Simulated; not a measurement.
**I(V) of Pd(111) + 1 layer Re(0001) / 5.0 Å vacuum / Pd(111)**

What do a few layers of another metal do to the tunnel current? Case: Pd(111) + 1 layer Re(0001) / 5.0 Å vacuum / Pd(111).

Method: plane-wave DFT, PBE, PAW files; density and current solved under bias between two reservoirs (Landauer), atoms on ideal sites; PAW set soft_1.

## (1) The structure

The cell holds 23 atoms: 22 Pd and 1 Re. Its edges and angles: a = 2.751 Å, b = 2.751 Å, c = 66.161 Å, α = 90.0°, β = 90.0°, γ = 120.0°. It derives from Pd and Re. Regions: left lead, 12 atoms (11 Pd and 1 Re); right lead, 11 atoms (11 Pd). Vacuum lies along c.

## (2) Under bias

The density is solved on a 8×8 mesh with one point along the slab's normal, since vacuum closes the cell; the transmission takes a finer 18×18 mesh, because tunnelling weighs small parts of the zone. The current is taken at 300 K, and the energy step of 0.036 eV resolves that Fermi function; the density is filled with the wider smearing of 0.1 eV, which the coarser mesh needs. The outer part of each lead acts as a reservoir. Both signs of the bias are run because the two electrodes differ.

File input.yaml:

```yaml
crystal:
  lattice:
    - [2.7505039575, 0.0, 0.0]
    - [-1.3752519787, 2.3820063004, 0.0]
    - [0.0, 0.0, 66.1613399538]
  atoms:
    - { symbol: Pd, position: [0.0, 0.0, 0.1058019684] }
    - { symbol: Pd, position: [0.3333333333, 0.6666666667, 0.1397459163] }
    - { symbol: Pd, position: [0.6666666667, 0.3333333333, 0.1736898642] }
    - { symbol: Pd, position: [0.0, 0.0, 0.2076338121] }
    - { symbol: Pd, position: [0.3333333333, 0.6666666667, 0.2415777601] }
    - { symbol: Pd, position: [0.6666666667, 0.3333333333, 0.275521708] }
    - { symbol: Pd, position: [0.0, 0.0, 0.3094656559] }
    - { symbol: Pd, position: [0.3333333333, 0.6666666667, 0.3434096038] }
    - { symbol: Pd, position: [0.6666666667, 0.3333333333, 0.3773535517] }
    - { symbol: Pd, position: [0.0, 0.0, 0.4112974996] }
    - { symbol: Pd, position: [0.3333333333, 0.6666666667, 0.4452414475] }
    - { symbol: Re, position: [0.6666666667, 0.3333333333, 0.4791857179] }
    - { symbol: Pd, position: [0.3333333333, 0.6666666667, 0.5547585525] }
    - { symbol: Pd, position: [0.6666666667, 0.3333333333, 0.5887025004] }
    - { symbol: Pd, position: [0.0, 0.0, 0.6226464483] }
    - { symbol: Pd, position: [0.3333333333, 0.6666666667, 0.6565903962] }
    - { symbol: Pd, position: [0.6666666667, 0.3333333333, 0.6905343441] }
    - { symbol: Pd, position: [0.0, 0.0, 0.724478292] }
    - { symbol: Pd, position: [0.3333333333, 0.6666666667, 0.7584222399] }
    - { symbol: Pd, position: [0.6666666667, 0.3333333333, 0.7923661879] }
    - { symbol: Pd, position: [0.0, 0.0, 0.8263101358] }
    - { symbol: Pd, position: [0.3333333333, 0.6666666667, 0.8602540837] }
    - { symbol: Pd, position: [0.6666666667, 0.3333333333, 0.8941980316] }
kpoints:
  mp_grid: { grid: [8, 8, 1] }
hamiltonian:
  xc: pbe
  pseudopotentials: { kind: paw, paw: { folder: soft_1 } }
scf:
  occupations: { method: fermi_dirac, width: 0.1 }
  max_iter: 80
output:
  current_voltage:
    leads: [[4, 5], [16, 17]]
    bias: [0.5, -0.5, 1.0, -1.0]
    kmesh: [18, 18]
    de: 0.036
    electrode_ends: [11, 12]
  write_potential: true
  write_density: true
  volumetric_format: npy
  elf: true
```

Run with:

```
$ dft run input.yaml --threads 4 --pin off --max-ram 15360MiB --backend cpu --events-out ev --progress --plain --runs-dir out
```

Numbers of over 12 decimals in the logs are rounded to 6 here.

What it wrote:

```text
Engine: dft, aarch64-unknown-linux-gnu
Pseudopotentials: kind: paw
Pseudopotential: Pd, paw, valence charge 18, recommended cutoff 420 eV (normal), soft_1/Pd.paw
Pseudopotential: Re, paw, valence charge 15, recommended cutoff 420 eV (normal), soft_1/Re.paw
Functional definition: PBE
  parameter kappa = 0.804
  parameter beta = 0.066725
  exchange = pbe_x(kappa = kappa, mu = beta*pi^2/3)
  correlation = pbe_c(beta = beta)
Crystal: 23 atoms, lattice volume = 433.470 Å³
Basis set: ecut = 420 eV, 8471 PW (Γ)
Bands: 247, of which v1, the nominal top of the filled ones, is band 206 counted from 1 (205 counted from 0)
Symmetry: 6 space group operations
Space group: P3m1 (ITA 156), of the structure as read, at distance tolerance 7.6e-5 Å
k-points: 10 of 64 (time reversal used)
Non-local potential: Pd, projectors of the file, l = 0: 2, l = 1: 2, l = 2: 2, l = 3: 1
Non-local potential: Re, projectors of the file, l = 0: 3, l = 1: 2, l = 2: 2, l = 3: 1
PAW form: soft (Blöchl's): semilocal exchange-correlation on the pseudo side does not see the compensation charge
PAW one-centre angular grid: Pd, 590 points (default); XC on 64 Gauss nodes
PAW one-centre angular grid: Re, 590 points (default); XC on 64 Gauss nodes
Initial wavefunctions: pseudopotential atomic-orbital guess
Functional: x = pbe(κ = 0.804, μ = 0.219515), c = pbe(β = 0.066725)
SCF iter   1: F=—  HF=-164300.562923 eV  |F-HF|=—  |Δ(HF+E_count)|=         —  Δρ=1.68e-1  dr2=1.60e3  ethr=3.10e-3  ⟨swp⟩=5.8  Hψ=8742  notcnv=0  defer=116
preconditioner: auto → LDOS  [metal: Δε(μ)=0.006 eV  Ē_g=7.322 eV  σ=0.100 eV  W_gap=0.01  n_scr=134 (ndim 8)  ℏωp=26.9 eV  f_vac=0.202  D(μ)=47.18/eV (n_scr^D=542)  β→1.0]
SCF iter   2: F=—  HF=-164310.941740 eV  |F-HF|=—  |Δ(HF+E_count)|=    1.04e1  Δρ=2.05e-1  dr2=2.45e3  ethr=3.10e-3  ⟨swp⟩=3.6  Hψ=6517  notcnv=0  defer=157
SCF iter   3: F=—  HF=-164271.314904 eV  |F-HF|=—  |Δ(HF+E_count)|=    3.96e1  Δρ=3.35e-2  dr2=5.69e1  ethr=3.10e-3  ⟨swp⟩=3.0  Hψ=5352  notcnv=0  defer=247
SCF iter   4: F=—  HF=-164270.623308 eV  |F-HF|=—  |Δ(HF+E_count)|=   6.92e-1  Δρ=7.87e-3  dr2=2.34e0  ethr=3.10e-3  ⟨swp⟩=2.1  Hψ=2981  notcnv=0  defer=199
SCF iter   5: F=—  HF=-164270.595638 eV  |F-HF|=—  |Δ(HF+E_count)|=   2.77e-2  Δρ=3.56e-3  dr2=2.44e-1  ethr=5.69e-4  ⟨swp⟩=2.1  Hψ=3333  notcnv=0  defer=193
SCF iter   6: F=—  HF=-164270.584152 eV  |F-HF|=—  |Δ(HF+E_count)|=   1.15e-2  Δρ=7.35e-4  dr2=6.90e-3  ethr=5.94e-5  ⟨swp⟩=2.0  Hψ=3295  notcnv=0  defer=193
SCF iter   7: F=—  HF=-164270.584473 eV  |F-HF|=—  |Δ(HF+E_count)|=   3.21e-4  Δρ=2.91e-4  dr2=1.94e-3  ethr=1.68e-6  ⟨swp⟩=2.4  Hψ=3633  notcnv=0  defer=193
SCF iter   8: F=—  HF=-164270.584452 eV  |F-HF|=—  |Δ(HF+E_count)|=   2.09e-5  Δρ=1.37e-4  dr2=4.58e-4  ethr=4.72e-7  ⟨swp⟩=2.0  Hψ=2978  notcnv=0  defer=193
SCF iter   9: F=—  HF=-164270.584475 eV  |F-HF|=—  |Δ(HF+E_count)|=   2.33e-5  Δρ=4.52e-5  dr2=3.04e-5  ethr=1.11e-7  ⟨swp⟩=1.9  Hψ=2923  notcnv=0  defer=193
SCF iter  10: F=—  HF=-164270.584753 eV  |F-HF|=—  |Δ(HF+E_count)|=   2.78e-4  Δρ=2.11e-5  dr2=1.06e-5  ethr=7.40e-9  ⟨swp⟩=1.8  Hψ=3176  notcnv=0  defer=193
SCF iter  11: F=—  HF=-164270.584753 eV  |F-HF|=—  |Δ(HF+E_count)|=   2.81e-8  Δρ=1.07e-5  dr2=1.56e-6  ethr=2.57e-9  ⟨swp⟩=1.7  Hψ=2434  notcnv=0  defer=193
SCF iter  12: F=—  HF=-164270.584753 eV  |F-HF|=—  |Δ(HF+E_count)|=   5.64e-8  Δρ=4.21e-6  dr2=2.43e-7  ethr=3.81e-10  ⟨swp⟩=1.9  Hψ=3041  notcnv=0  defer=193
SCF iter  13: F=-164270.584753 eV  HF=-164270.584753 eV  |F-HF|=5.18e-8  |Δ(HF+E_count)|=   5.59e-9  Δρ=1.80e-6  dr2=5.52e-8  ethr=2.43e-11  ⟨swp⟩=12.1  Hψ=9246  notcnv=0
SCF 1 converged in 13 iterations: F = -164270.584753 eV  dr2 = 5.52e-8
  greatest PAW one-centre occupation: 1.000 electrons in one spin orbital (limit 2), on the Re atom at site 11 (counted from 0), in its partial waves of l = 0
bias +0 V, iteration  1: dr2 2.03e-1 eV, mean Fermi level 14.4633 eV
bias +0 V, iteration  2: dr2 6.18e-3 eV, mean Fermi level 14.4620 eV
bias +0 V, iteration  3: dr2 2.42e-3 eV, mean Fermi level 14.4647 eV
bias +0 V, iteration  4: dr2 2.94e-4 eV, mean Fermi level 14.4635 eV
bias +0 V, iteration  5: dr2 4.82e-5 eV, mean Fermi level 14.4637 eV
bias +0 V, iteration  6: dr2 5.40e-6 eV, mean Fermi level 14.4639 eV
bias +0 V, iteration  7: dr2 1.27e-6 eV, mean Fermi level 14.4638 eV
bias +0 V, iteration  8: dr2 1.85e-7 eV, mean Fermi level 14.4638 eV
bias +0 V, iteration  9: dr2 3.01e-8 eV, mean Fermi level 14.4638 eV
bias +0.5 V, iteration  1: dr2 2.33e3 eV, mean Fermi level 14.5177 eV
bias +0.5 V, iteration  2: dr2 5.37e2 eV, mean Fermi level 14.4578 eV
bias +0.5 V, iteration  3: dr2 9.10e0 eV, mean Fermi level 14.4665 eV
bias +0.5 V, iteration  4: dr2 1.43e0 eV, mean Fermi level 14.4575 eV
bias +0.5 V, iteration  5: dr2 6.69e-3 eV, mean Fermi level 14.4557 eV
bias +0.5 V, iteration  6: dr2 1.81e-2 eV, mean Fermi level 14.4557 eV
bias +0.5 V, iteration  7: dr2 3.49e-3 eV, mean Fermi level 14.4560 eV
bias +0.5 V, iteration  8: dr2 1.15e-5 eV, mean Fermi level 14.4561 eV
bias +0.5 V, iteration  9: dr2 2.41e-6 eV, mean Fermi level 14.4560 eV
bias +0.5 V, iteration 10: dr2 1.61e-5 eV, mean Fermi level 14.4561 eV
bias +0.5 V, iteration 11: dr2 2.97e-7 eV, mean Fermi level 14.4561 eV
bias +0.5 V, iteration 12: dr2 7.93e-8 eV, mean Fermi level 14.4561 eV
bias -0.5 V, iteration  1: dr2 1.26e-2 eV, mean Fermi level 14.4719 eV
bias -0.5 V, iteration  2: dr2 7.11e-4 eV, mean Fermi level 14.4725 eV
bias -0.5 V, iteration  3: dr2 5.82e-4 eV, mean Fermi level 14.4725 eV
[...]
bias -1 V, iteration 13: dr2 5.91e-5 eV, mean Fermi level 14.4820 eV
bias -1 V, iteration 14: dr2 9.31e-6 eV, mean Fermi level 14.4820 eV
bias -1 V, iteration 15: dr2 1.14e-5 eV, mean Fermi level 14.4820 eV
bias -1 V, iteration 16: dr2 7.82e-6 eV, mean Fermi level 14.4820 eV
bias -1 V, iteration 17: dr2 3.55e-6 eV, mean Fermi level 14.4820 eV
bias -1 V, iteration 18: dr2 2.75e-7 eV, mean Fermi level 14.4820 eV
bias -1 V, iteration 19: dr2 2.52e-7 eV, mean Fermi level 14.4820 eV
bias -1 V, iteration 20: dr2 8.62e-8 eV, mean Fermi level 14.4820 eV
transmission: 134 of 1332 steps passed
transmission: 267 of 1332 steps passed
[...]
transmission: 1369 of 1369 steps passed
WARN: The output density's exchange-correlation potential varies sharply where the density is thin. Do not read a vacuum level from v_tot or v_xc, or from such a field of the output density. On a cell that repeats whose density bears no net charge and no dipole along the vacuum's axis use v_es (v_loc + v_h of the components); under efield.dipole_correction with no amplitude use v_es + v_field, which holds any externa [...]
SCF converged after 13 iterations
Free energy (F): -164270.584753 eV
Harris-Foulkes:  -164270.584753 eV  (|F-HF|=5.18e-8)
Internal energy: -164269.237690 eV  (E = F + TS)
E sigma→0 (E₀):  -164269.911221 eV
Entropy (-TS):   -1.347063 eV (-58.568 meV/atom)
Fermi energy:    14.459515 eV
--- Per-component energies (eV) ---
  E_band       = -5343.986058
  E_kinetic    = 10391.262309
  E_local      = -699974.750035  (includes V_loc(G=0)·N_el)
  E_nonlocal   = 8236.981749
  E_hartree    = 344840.697844
  E_xc         = -3402.130648
  E_vxc        = -4141.634153  (∫ρ·V_xc dr)
  E_paw        = -92543.598354  (= ΣΔE_a)
  E_vpaw       = -9537.244186  (= ΣTr[D̂ρ^β])
  E_aug_tail   = 0.005349  (compensation charges beyond the density's cutoff)
  E_ewald      = 268182.294096
  E_smearing   = -1.347063  (= −TS)
  E_closure    = -0.000000  (closes the sum)
  Σ components = -164270.584753   (vs F -164270.584753, Δ=0.00e0)
--- Band table (eV; the first three rows and the last of 10) ---
  k-point 0: bands = [... 202 lower, 13.6525, 13.6525, 13.7147, 13.7147, 13.7178, 13.8538, 13.8538, 13.9169, ... 37 higher]
  k-point 1: bands = [... 202 lower, 13.4556, 13.5287, 13.6004, 13.6078, 13.6789, 13.7365, 13.8342, 13.8790, ... 37 higher]
  k-point 2: bands = [... 202 lower, 13.6647, 13.7115, 13.7886, 13.7903, 13.8946, 13.9336, 13.9978, 14.1354, ... 37 higher]
  k-point 9: bands = [... 202 lower, 14.3991, 14.4126, 14.4228, 14.5394, 15.4456, 19.2764, 19.2794, 19.3197, ... 37 higher]
--- Current–voltage curve ---
  leads      : [4, 5] from 7.00 to 29.46 and [16, 17] from 36.70 to 59.16 Å, reservoirs outside 21.29 and 44.87
  electrodes : end at 31.70 and 36.70 Å
  density    : 285 bands, filled at a thermal energy of 1.000e-1 eV; current at 300 K
  bias (V)   current (A)   every other point   every other energy   edges, levels   drop (V)   electrons moved   misfit (meV)   iterations
        +0      0.0000e0            0.0000e0             0.0000e0        0.0000e0     +0.000            0.00e0           32.1   9
      +0.5     1.9174e-6           1.6054e-6            1.9111e-6       1.9478e-9     +0.491           6.99e-3           32.3   12
      -0.5    -1.2987e-6          -1.2650e-6           -1.2986e-6       3.5665e-8     -0.492          -7.62e-3           32.8   7
        +1     4.9462e-6           4.7069e-6            4.9457e-6       4.7769e-9     +0.979           1.07e-2           31.5   20
        -1    -2.2588e-6          -2.2537e-6           -2.2567e-6       8.1775e-9     -0.983          -1.52e-2           33.6   20
  At 0 V the conductance is 2.9114e-6 S, 4.4437e13 S/m².
```

Elapsed: 17 min, on 4 threads of Arm Neoverse V1, shared host; peak memory 3.4 GiB; 58 min of CPU time.

The column dr2 measures how far the density is from self-consistency, as an energy; F and HF (Harris–Foulkes) agree once it is small.

This step gave:

```yaml
free_energy: -164270.5848 eV
energy_at_zero_smearing: -164269.9112 eV
fermi_energy: 14.46 eV
conductance_at_0_v: 4.44e13 S/m²
conductance_at_0_v_per_cell: 0.03758 G₀
current_at_0p5_v: 1.92e-6 A
voltage_drop_at_0p5_v: 0.4912 V
current_at_minus_0p5_v: -1.30e-6 A
voltage_drop_at_minus_0p5_v: -0.4925 V
current_at_1_v: 4.95e-6 A
voltage_drop_at_1_v: 0.9789 V
current_at_minus_1_v: -2.26e-6 A
voltage_drop_at_minus_1_v: -0.9834 V
cell_area: 6.552 Å²
i_v_at_the_lowest_positive_bias_per_cell: 0.04949 G₀
```

Cell area 6.552 Å². The current through one cell, I by bias:

| bias (V) | current through one cell, I (μA) |
| --- | --- |
| -1.000 | -2.26 |
| -0.500 | -1.30 |
| 0.000 | 0 |
| 0.500 | 1.92 |
| 1.000 | 4.95 |

Curves for up to five of the biases; the window between the two Fermi levels is ±V/2. The transmission per spin, zone mean by energy, zero at the mean Fermi level; read off at these points:

```
energy (eV)     0 V   0.5 V  -0.5 V     1 V    -1 V
     -0.792       -       -       -  0.0904  0.0592
     -0.720       -       -       -   0.104  0.0553
     -0.648       -       -       -   0.115  0.0515
     -0.540       -   0.108  0.0664  0.0970  0.0518
     -0.468       -   0.106  0.0666   0.124  0.0397
     -0.396       -  0.0921  0.0545  0.0925  0.0321
     -0.324       -  0.0733  0.0639  0.0794  0.0312
     -0.252  0.0641  0.0677  0.0377  0.0755  0.0298
     -0.144  0.0577  0.0568  0.0394  0.0634  0.0243
     -0.072  0.0438  0.0523  0.0360  0.0618  0.0276
      0.000  0.0365  0.0469  0.0328  0.0583  0.0310
      0.072  0.0326  0.0480  0.0301  0.0553  0.0342
      0.144  0.0314  0.0555  0.0276  0.0516  0.0313
      0.252  0.0272  0.0336  0.0238  0.0528  0.0268
      0.324       -  0.0311  0.0217  0.0437  0.0226
      0.396       -  0.0294  0.0212  0.0367  0.0210
      0.468       -  0.0283  0.0205  0.0332  0.0190
      0.540       -  0.0276  0.0199  0.0302  0.0163
      0.648       -       -       -  0.0376  0.0190
      0.720       -       -       -  0.0279  0.0147
      0.792       -       -       -  0.0269  0.0150
```

Open channels of the leads at 0 V, zone mean against energy, zero at the Fermi level:

| energy (eV) | channels left | channels right |
| --- | --- | --- |
| -0.288 | 1.98 | 1.98 |
| -0.252 | 2.07 | 2.13 |
| -0.216 | 2.02 | 2.02 |
| -0.180 | 2.04 | 1.94 |
| -0.144 | 1.89 | 1.83 |
| -0.108 | 1.87 | 1.85 |
| -0.072 | 1.62 | 1.59 |
| -0.036 | 1.52 | 1.43 |
| 0.000 | 1.34 | 1.30 |
| 0.036 | 1.02 | 1.02 |
| 0.072 | 1.00 | 1.04 |
| 0.108 | 0.910 | 0.910 |
| 0.144 | 0.910 | 0.910 |
| 0.180 | 0.929 | 0.818 |
| 0.216 | 0.651 | 0.651 |
| 0.252 | 0.651 | 0.605 |
| 0.288 | 0.485 | 0.485 |

Table of Hartree potential energy less that at 0 V, planar mean by z:

| z (Å) | 0.5 V (eV) | -0.5 V (eV) | 1 V (eV) | -1 V (eV) |
| --- | --- | --- | --- | --- |
| 0.0 | -0.0111 | 0.00566 | -0.0133 | 0.0146 |
| 2.5 | 0.104 | -0.109 | 0.216 | -0.213 |
| 5.0 | 0.216 | -0.217 | 0.438 | -0.431 |
| 7.5 | 0.242 | -0.241 | 0.488 | -0.481 |
| 10.0 | 0.242 | -0.241 | 0.489 | -0.481 |
| 12.5 | 0.241 | -0.240 | 0.487 | -0.479 |
| 15.0 | 0.239 | -0.239 | 0.483 | -0.478 |
| 17.5 | 0.238 | -0.238 | 0.480 | -0.477 |
| 20.0 | 0.238 | -0.238 | 0.480 | -0.476 |
| 22.5 | 0.240 | -0.238 | 0.482 | -0.477 |
| 25.0 | 0.241 | -0.239 | 0.485 | -0.478 |
| 27.5 | 0.235 | -0.235 | 0.464 | -0.472 |
| 30.0 | 0.229 | -0.232 | 0.438 | -0.461 |
| 32.5 | 0.206 | -0.221 | 0.337 | -0.441 |
| 35.0 | -0.132 | 0.144 | -0.273 | 0.287 |
| 37.5 | -0.247 | 0.249 | -0.491 | 0.492 |
| 40.0 | -0.253 | 0.256 | -0.496 | 0.508 |
| 42.5 | -0.251 | 0.254 | -0.494 | 0.507 |
| 45.0 | -0.253 | 0.255 | -0.499 | 0.508 |
| 47.5 | -0.255 | 0.256 | -0.503 | 0.511 |
| 50.0 | -0.257 | 0.258 | -0.508 | 0.516 |
| 52.5 | -0.257 | 0.259 | -0.509 | 0.517 |
| 55.0 | -0.257 | 0.259 | -0.510 | 0.518 |
| 57.5 | -0.258 | 0.259 | -0.511 | 0.518 |
| 60.0 | -0.257 | 0.259 | -0.510 | 0.518 |
| 62.5 | -0.179 | 0.174 | -0.347 | 0.349 |
| 65.0 | -0.0645 | 0.0589 | -0.120 | 0.121 |

Valence density in the ca plane at fractional y = 0.333, with atoms of Pd and Re within 0.2 Å of it. It is the smooth field of the valence electrons, not physical close to the nuclei.

Ten steps, logarithmic in the rise over the least value, from '0' (0 e/Å³) to '9' (15 e/Å³), each cell a mean:
```
23222467632223221223222356642000000012232224
22223699852122111112223578752100000001222236
11123799852111111111223578863100000001111237
22223689742122211122222578752100000001222236
33222356532233321233322356531000000012332223
45321233222345422245432233321000000013453212
55421122212355432345432222221000000013554211
44322233322245422244422234321000000013443222
```
Columns run along c (16.0 Å, from fractional 0.34 to 0.58 of the cell), rows up along a (2.8 Å). Atoms in or near the plane, at fractional coordinates: Pd at (0.38, 0.67), Re at (0.48, 0.67).

ELF in the ca plane at fractional y = 0.333, with atoms of Pd and Re within 0.2 Å of it. It is the smooth field of the valence electrons, not physical close to the nuclei.

Values, 5 rows by 16 columns, each cell a mean:
```
0.21 0.23 0.40 0.29 0.21 0.19 0.19 0.24 0.38 0.60 0.22 0.07 0.06 0.19 0.21 0.27
0.20 0.26 0.29 0.31 0.21 0.18 0.18 0.26 0.48 0.62 0.26 0.06 0.06 0.18 0.21 0.30
0.22 0.23 0.39 0.29 0.21 0.19 0.20 0.25 0.37 0.59 0.22 0.07 0.06 0.19 0.22 0.26
0.35 0.20 0.24 0.20 0.31 0.27 0.27 0.32 0.28 0.35 0.35 0.09 0.06 0.25 0.33 0.19
0.35 0.20 0.24 0.20 0.32 0.27 0.26 0.32 0.28 0.34 0.35 0.09 0.06 0.25 0.33 0.19
```
Columns run along c (16.0 Å, from fractional 0.34 to 0.58 of the cell), rows up along a (2.8 Å). Atoms in or near the plane, at fractional coordinates: Pd at (0.38, 0.67), Re at (0.48, 0.67).

Electrostatic potential energy in the ca plane at fractional y = 0.333, with atoms of Pd and Re within 0.2 Å of it. With pseudopotentials it is smooth inside the atoms' cores, unlike the true potential.

Values in eV, 5 rows by 16 columns, each cell a mean:
```
 13  11 -27   2  13  15  15  13  -7 -35  10  19  19  16  13   6
 16   7 -45  -9  16  17  17  15 -19 -47   4  19  19  18  16  -2
 12  11 -25   2  13  15  14  12  -6 -33  10  19  19  16  12   6
 -3  14   9  14   2   7   5   2  11   5  17  20  19  10  -1  15
 -3  14  10  14   1   7   6   2  12   6  17  20  19  10   0  15
```
Columns run along c (16.0 Å, from fractional 0.34 to 0.58 of the cell; values clipped at the 3rd and 97th percentile), rows up along a (2.8 Å). Atoms in or near the plane, at fractional coordinates: Pd at (0.38, 0.67), Re at (0.48, 0.67).

The biased cycles converged, and the potential of a lead differs from one period to the next by at most 34 meV, within some hundredths of an eV as wanted.

By hand: at 1 V the transmission averages 0.0644 per spin between −V/2 and V/2, so I ≈ G0 T V = 7.748×10⁻⁵ S × 0.0644 × 1 V = 5.0e-6 A, against 4.9e-6 A from the program's sum.

## (3) Differences of the sweep

This step: plane-wave DFT, PBE, PAW files; density and current solved under bias between two reservoirs (Landauer), differences of the sweep; PAW set soft_1.

Table of dI/dV by differences by bias:

| bias (V) | dI/dV by differences (G0 a cell) |
| --- | --- |
| -0.750 | 0.0248 |
| -0.250 | 0.0335 |
| 0.250 | 0.0495 |
| 0.750 | 0.0782 |

Rectification, by row:

```
|V| (V)  I(+V) / |I(-V)|
    0.5            1.476
      1             2.19
```

## (4) Outcome

```json
{"conductance at 0 V": "4.4e13 S/m²", "current density at -1 V": "-3.45e13 A/m²", "current density at -0.5 V": "-1.98e13 A/m²", "current density at 0.5 V": "2.93e13 A/m²", "current density at 1 V": "7.55e13 A/m²", "voltage drop at 1 V": "0.979 V"}
```

In words: The junction passes 7.5e13 A/m² at 1 V and has a conductance of 4.4e13 S/m² at 0 V. With 0.038 G0 per surface cell the junction is in the tunnelling regime. 97.9 % of the bias falls between the cuts in the two leads at 1 V, the rest at the reservoirs. From 0.5 to 1 V in size, I/V changes by a factor of 1.3 on the positive branch (superlinear) and 0.87 on the negative one (near linear). The conductance at 0 V is 0.76 times I/V at 0.5 V: the 0 V transmission averaged over ±0.25 eV is 0.042; the step from there to 0.049 is the change of the transmission under bias. At ±1 V the current is 2.2 times larger when the lower lead has the higher Fermi level, and the half mesh gives the same sense (2.1). On every other k-point the current differs by up to 16 % (at 0.5 V), so the mesh isn't converged. Spin-orbit coupling is left out, which matters for Re. Re(0001) is compressed by 0.37 % in plane to fit Pd(111).

[Logs are printed without paths, hosts, clocks, repeated set-up lines and the standing remarks that a program may print on its own settings, such as how far it seeks lower states.]

[Hosts, paths, dates, database ids (printed as entryN), source tags and the programs' standing remarks are cut or masked in the printed files.]
